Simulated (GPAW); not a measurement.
**InP: optical spectrum from first principles**

Aim: the dielectric function of InP, and the optical constants that follow from it. The cell comes from an older database entry, whose edges can differ from later determinations, mostly by under a per cent.

Method: DFT, PBE, plane-wave PAW (GPAW data sets), scalar-relativistic, RPA, optical limit, in GPAW 26.7.0.

The database entry behind the starting cell differs from later determinations by our own check (0.1 to 0.3 % short, probably kX units), so it need not match the best structure at ambient conditions.

## Step 1: Set-up

The structure is cubic, space group F-43m (No. 216). Conventional cell: a = 5.861 Å, b = 5.861 Å, c = 5.861 Å, α = 90.00°, β = 90.00°, γ = 90.00°. Nearest to In lie 4 P at 2.54 Å. P has 4 In at 2.54 Å nearest. Farther neighbours are not listed.

## Step 2: Ground state

The self-consistent density comes first; it also tells whether there is a gap, which decides the occupations and the need for a Drude term.

This step: DFT, PBE, plane-wave PAW (GPAW data sets), scalar-relativistic, ground state (GPAW 26.7.0).

The input, gs.py:

```python
from ase import Atoms
from ase.dft.bandgap import bandgap
from gpaw import GPAW, PW, FermiDirac

atoms = Atoms(['In', 'P'],
              cell=[[0.000000000000, 2.930500000000, 2.930500000000],
                    [2.930500000000, 0.000000000000, 2.930500000000],
                    [2.930500000000, 2.930500000000, 0.000000000000]],
              scaled_positions=[[0.000000000000, 0.000000000000, 0.000000000000],
                                [0.750000000000, 0.750000000000, 0.750000000000]],
              pbc=[True, True, True])
atoms.calc = GPAW(mode=PW(500), xc='PBE', kpts={'size': (8, 8, 8), 'gamma': True},
                  occupations=FermiDirac(0.05), maxiter=150, txt='gs.txt')
print('energy (eV)', atoms.get_potential_energy())
print('Fermi level (eV)', atoms.calc.get_fermi_level())
print('valence electrons', atoms.calc.get_number_of_electrons())
print('gap (eV)', bandgap(atoms.calc, output=None)[0])
print('direct gap (eV)', bandgap(atoms.calc, direct=True, output=None)[0])
atoms.calc.write('gs.gpw')
```

Launch:

```
OMP_NUM_THREADS=1 python gs.py
```

Numbers of over 12 decimals in the logs are rounded to 6 here.

Log:

```text
__  _  _
 | _ |_)|_||  |
 |__||  | ||/\| - 26.7.0

Versions:
  Python: 3.12.14
  ASE:    3.29.0
  Numpy:  2.5.5
  Scipy:  1.18.1
  Libxc:  7.0.0

Input parameters:
  mode=PW(ecut=500.0),
  kpts=MonkhorstPack(size=(8, 8, 8), gamma=True),
  maxiter=150,
  occupations=Occupations(name='fermi-dirac', width=0.05, fixmagmom=False),
  xc=XC(name='PBE')

Diagonalizing LCAO Hamiltonian
Converting LCAO to pw mode

                     P

       In

Atoms  # Å, Bohr magnetons
|   | symbol |        x |        y |        z |    initial magnetic moments |
| 0 |     In | 0.000000 | 0.000000 | 0.000000 | ( 0.0000,  0.0000,  0.0000) |
| 1 |      P | 4.395750 | 4.395750 | 4.395750 | ( 0.0000,  0.0000,  0.0000) |

Unit cell  # Å
| periodic |        x |        y |        z |  lengths |    angles |
|      yes | 0.000000 | 2.930500 | 2.930500 | 4.144353 | 60.000000 |
|      yes | 2.930500 | 0.000000 | 2.930500 | 4.144353 | 60.000000 |
|      yes | 2.930500 | 2.930500 | 0.000000 | 4.144353 | 60.000000 |

Number of symmetries: 24
Symmetry operations  # r_c * U_cc + t_c -> r_c
|    | kind |            matrix            |
|  0 |  E   |  1, 0, 0,  0, 1, 0,  0, 0, 1 |
|  1 |  σ   |  1, 0, 0,  0, 0, 1,  0, 1, 0 |
|  2 |  σ   |  1, 0,-1,  0, 1,-1,  0, 0,-1 |
|  3 |  C3  |  1, 0,-1,  0, 0,-1,  0, 1,-1 |
|  4 |  C3  |  1,-1, 0,  0,-1, 1,  0,-1, 0 |
|  5 |  σ   |  1,-1, 0,  0,-1, 0,  0,-1, 1 |
|  6 |  σ   |  0, 1, 0,  1, 0, 0,  0, 0, 1 |
|  7 |  C3  |  0, 1, 0,  0, 0, 1,  1, 0, 0 |
|  8 |  C2  |  0, 1,-1,  1, 0,-1,  0, 0,-1 |
|  9 |  S4  |  0, 1,-1,  0, 0,-1,  1, 0,-1 |
| 10 |  C3  |  0, 0, 1,  1, 0, 0,  0, 1, 0 |
| 11 |  σ   |  0, 0, 1,  0, 1, 0,  1, 0, 0 |
| 12 |  S4  |  0, 0,-1,  1, 0,-1,  0, 1,-1 |
| 13 |  C3  |  0, 0,-1,  0, 1,-1,  1, 0,-1 |
| 14 |  S4  |  0,-1, 1,  1,-1, 0,  0,-1, 0 |
| 15 |  C2  |  0,-1, 1,  0,-1, 0,  1,-1, 0 |
| 16 |  C3  |  0,-1, 0,  1,-1, 0,  0,-1, 1 |
| 17 |  S4  |  0,-1, 0,  0,-1, 1,  1,-1, 0 |
| 18 |  S4  | -1, 1, 0, -1, 0, 1, -1, 0, 0 |
| 19 |  C3  | -1, 1, 0, -1, 0, 0, -1, 0, 1 |
| 20 |  C3  | -1, 0, 1, -1, 1, 0, -1, 0, 0 |
| 21 |  S4  | -1, 0, 1, -1, 0, 0, -1, 1, 0 |
| 22 |  σ   | -1, 0, 0, -1, 1, 0, -1, 0, 1 |
| 23 |  C2  | -1, 0, 0, -1, 0, 1, -1, 1, 0 |

BZ-sampling:
  Number of BZ points: 512
  Number of IBZ points: 29

  Monkhorst-Pack size: [8, 8, 8]
  Monkhorst-Pack shift: [0.0625, 0.0625, 0.0625]

K-points  # in reciprocal-cell coordinates
|     |                                coordinates |     weight |
|   0 | (  0.00000000,   0.00000000,   0.00000000) | 0.00195312 |
|   1 | (  0.12500000,   0.12500000,   0.00000000) | 0.01171875 |
|   2 | (  0.12500000,   0.12500000,   0.12500000) | 0.01562500 |
|   3 | (  0.25000000,   0.12500000,   0.12500000) | 0.02343750 |
|   4 | (  0.25000000,   0.25000000,   0.00000000) | 0.01171875 |
|   5 | (  0.25000000,   0.25000000,   0.12500000) | 0.04687500 |
|   6 | (  0.25000000,   0.25000000,   0.25000000) | 0.01562500 |
|   7 | (  0.37500000,   0.25000000,  -0.37500000) | 0.04687500 |
|   8 | (  0.37500000,   0.25000000,   0.12500000) | 0.04687500 |
|   9 | (  0.37500000,   0.25000000,   0.25000000) | 0.04687500 |
| ... |                                            |            |
|  28 | (  0.50000000,   0.50000000,   0.50000000) | 0.00781250 |

Plane wave coefficients: 1303
Cutoff: 500.0 eV

Spin-components: 1 (collinear spins)
Bands:           13
Projectors:      11
Spin-degeneracy: 2
Datatype:        complex128

Parallelization:
  kpt:    1
  domain: 1
  band:   1

Density:
  Valence electrons: 18.0
  Components: 1
  Grid points: [24 24 24]
  Charge: 0.0  # |e|

Potential:
  Grid points: [24 24 24]

species:
  In:
    name:    Indium
    id:
    Z:       49.0
    valence: 13
    core:    36
    charge:  0.0  # [|e|]
    compensation charges:
      type: gauss
      rc: 0.36  # [Å]
      lmax: 2
    cutoffs:
      filter: 2.09  # [Å]
      core: 2.48  # [Å]
    projectors
    | kind |    occ | energy [eV] | rcut [Å] |
    |   5s |  2.000 |      -8.203 |    1.185 |
    |   5p |  1.000 |      -2.521 |    1.244 |
    |   4d | 10.000 |     -18.629 |    1.148 |
    |    s |        |      19.008 |    1.185 |
    |    p |        |      24.691 |    1.244 |
    |    d |        |       8.583 |    1.148 |

    Using partial waves for In as LCAO basis

  P:
    name:    Phosphorus
    id:
    Z:       15.0
    valence: 5
    core:    10
    charge:  0.0  # [|e|]
    compensation charges:
      type: gauss
      rc: 0.30  # [Å]
      lmax: 2
    cutoffs:
      filter: 1.69  # [Å]
      core: 1.81  # [Å]
    projectors
    | kind |    occ | energy [eV] | rcut [Å] |
    |   3s |  2.000 |     -13.968 |    0.953 |
    |   3p |  3.000 |      -5.506 |    0.953 |
    |    s |        |      13.244 |    0.953 |
    |    p |        |      21.705 |    0.953 |
    |    d |        |       0.000 |    0.953 |

    Using partial waves for P as LCAO basis

Reference energy: -169278.333319  # eV

eigensolver:
  PPCG
  Converge bands: occupied
  niter=2

density mixing:
  MSR1-Mixer
  Pratt-step length: 0.05
  Maximum mixing coefficient: 0.75
  Old densities: 10
  SVD Regularization: 0.005
  Good broyden scale: 1.0
  Trust region scale: 1.0
  Backstep threshold: 4.0
  History deletion threshold: 6.0
  Fourier metric: weight=20.0, sigma=0.015

occupation numbers:
  Fermi-Dirac:
    width: 0.0500  # eV

poisson solver:
  ecut: 4000.0  # eV

xc functional:
  name: PBE with 2 nearest neighbor stencil

convergence criteria:
- Maximum [total energy] change in last 3 cyles: 0.0005 eV / valence electron
- Maximum integral of absolute [dens]ity change: 0.0001 electrons / valence electron
- Maximum integral of absolute [eigenst]ate change: 4e-08 eV^2 / valence electron
maximum number of iterations: 150

SCF iterations
|iter     |      energy | eigst |  dens |
|iter:   1||   -8.950907 | -0.31 |       |
|iter:   2||   -8.876584 | -2.09 | -1.11 |
|iter:   3||   -8.597394 | -1.55 | -1.16 |
|iter:   4||   -8.596083 | -2.99 | -1.71 |
|iter:   5||   -8.596214c| -3.74 | -2.22 |
|iter:   6||   -8.596285c| -4.98 | -2.92 |
|iter:   7||   -8.596292c| -6.07 | -3.48 |
|iter:   8||   -8.596291c| -7.12 | -4.21c|
|iter:   9||   -8.596291c| -7.64c| -5.18c|

Converged in 9 steps
SCF loop duration: 9.949 s (1.105 s/step)
Energy contributions relative to reference atoms: (reference = -169278.333319)

Energy contributions:
  Kinetic:          22.610997
  Coulomb:         -20.705122
  Zero:              0.151370
  External:          0.000000
  Xc:              -10.653534
  Entropy:          -0.000005
  Spinorbit:         0.000000
  ----------------------------
  Free energy:      -8.596294
  Extrapolated:     -8.596291

dipole moment: (-16.909192, -16.909192, -16.909192)  # |e|*Ang

Fermi level: 5.304
Eigenvalues  # (at kpt = [0.000, 0.000, 0.000])
| band index |      eig [eV] | occ [0-2] |
|          0 |        -9.180 |     2.000 |
|          1 |        -9.180 |     2.000 |
|          2 |        -9.180 |     2.000 |
|          3 |        -9.027 |     2.000 |
|          4 |        -9.027 |     2.000 |
|          5 |        -6.605 |     2.000 |
|          6 |         4.918 |     1.999 |
|          7 |         4.918 |     1.999 |
|          8 |         4.918 |     1.999 |
|          9 |         5.628 |     0.003 |
|         10 |         8.983 |     0.000 |
|         11 |         8.983 |     0.000 |
|         12 |         8.983 |     0.000 |

Gap: 0.710 eV
Transition (v -> c):
  (s=0, k=0, n=8, [0.00, 0.00, 0.00]) -> (s=0, k=0, n=9, [0.00, 0.00, 0.00])
No difference between direct/indirect transitions

--- standard output ---
energy (eV) -8.596291
Fermi level (eV) 5.304099
valence electrons 18.0
gap (eV) 0.710057
direct gap (eV) 0.710057
```

Elapsed: 12 s, on 1 thread of Arm Neoverse V1, shared host; peak memory 0.15 GiB.

This step gave:

```
energy                 : -8.596 eV
Fermi energy           : 5.304 eV
gap on the k-mesh      : 0.7101 eV
direct gap on the mesh : 0.7101 eV
electrons              : 18
```

There is a gap, 0.71 eV on this mesh (points off the mesh can give less), so no carriers' term is needed.

## Step 3: Bands for the response

The response needs many more empty bands than the density does.

This step: DFT, PBE, plane-wave PAW (GPAW data sets), scalar-relativistic, bands at fixed density (GPAW 26.7.0).

The input, nscf.py:

```python
from ase.dft.bandgap import bandgap
from gpaw import GPAW, FermiDirac

calc = GPAW('gs.gpw').fixed_density(kpts={'size': (14, 14, 14), 'gamma': True}, nbands=58, convergence={'bands': 52},
                                    occupations=FermiDirac(0.001), txt='nscf.txt')
print('gap (eV)', bandgap(calc, output=None)[0])
print('direct gap (eV)', bandgap(calc, direct=True, output=None)[0])
print('top band over the Fermi level (eV)', min(calc.get_eigenvalues(kpt=k)[51] for k in range(len(calc.get_ibz_k_points()))) - calc.get_fermi_level())
calc.write('full.gpw', mode='all')
```

Launch:

```
OMP_NUM_THREADS=1 python nscf.py
```

Log:

```text
Diagonalizing LCAO Hamiltonian
Converting LCAO to pw mode
convergence criteria:
- Maximum integral of absolute [eigenst]ate change: 4e-08 eV^2 / valence electron
maximum number of iterations: 150

SCF iterations
|iter     |      energy | eigst |  dens |
|iter:   1||             | +3.93 |       |
|iter:   2||             | +2.67 |       |
|iter:   3||             | +1.56 |       |
|iter:   4||             | +0.29 |       |
|iter:   5||             | -0.70 |       |
|iter:   6||             | -1.74 |       |
|iter:   7||             | -2.52 |       |
|iter:   8||             | -3.51 |       |
|iter:   9||             | -4.28 |       |
|iter:  10||             | -5.25 |       |
|iter:  11||             | -6.02 |       |
|iter:  12||             | -6.78 |       |
|iter:  13||             | -7.28 |       |
|iter:  14||             | -7.65c|       |
SCF steps: 14
  __  _  _
 | _ |_)|_||  |
 |__||  | ||/\| - 26.7.0

Versions:
  Python: 3.12.14
  ASE:    3.29.0
  Numpy:  2.5.5
  Scipy:  1.18.1
  Libxc:  7.0.0

Input parameters:
  mode=PW(ecut=500.0),
  convergence={'bands': 52},
  gpts=array([24, 24, 24]),
  kpts=MonkhorstPack(size=(14, 14, 14), gamma=True),
  maxiter=150,
  nbands=58,
  occupations=Occupations(name='fermi-dirac', width=0.001, fixmagmom=False),
  parallel={},
  xc=XC(name='PBE')

--- standard output ---
gap (eV) 0.710057
direct gap (eV) 0.710057
top band over the Fermi level (eV) 40.530708
```

Run time: 3.8 min. Hardware: 1 thread; peak memory 0.3 GiB.

(Part 1 of 2 ends here.)

[Machine, clock and banner lines and Python warnings are left out of the logs.]

[Logs are printed without paths, hosts, clocks, repeated set-up lines and the standing remarks that a program may print on its own settings, such as how far it seeks lower states.]

[Hosts, paths, dates, database ids (printed as entryN), source tags and the programs' standing remarks are cut or masked in the printed files.]
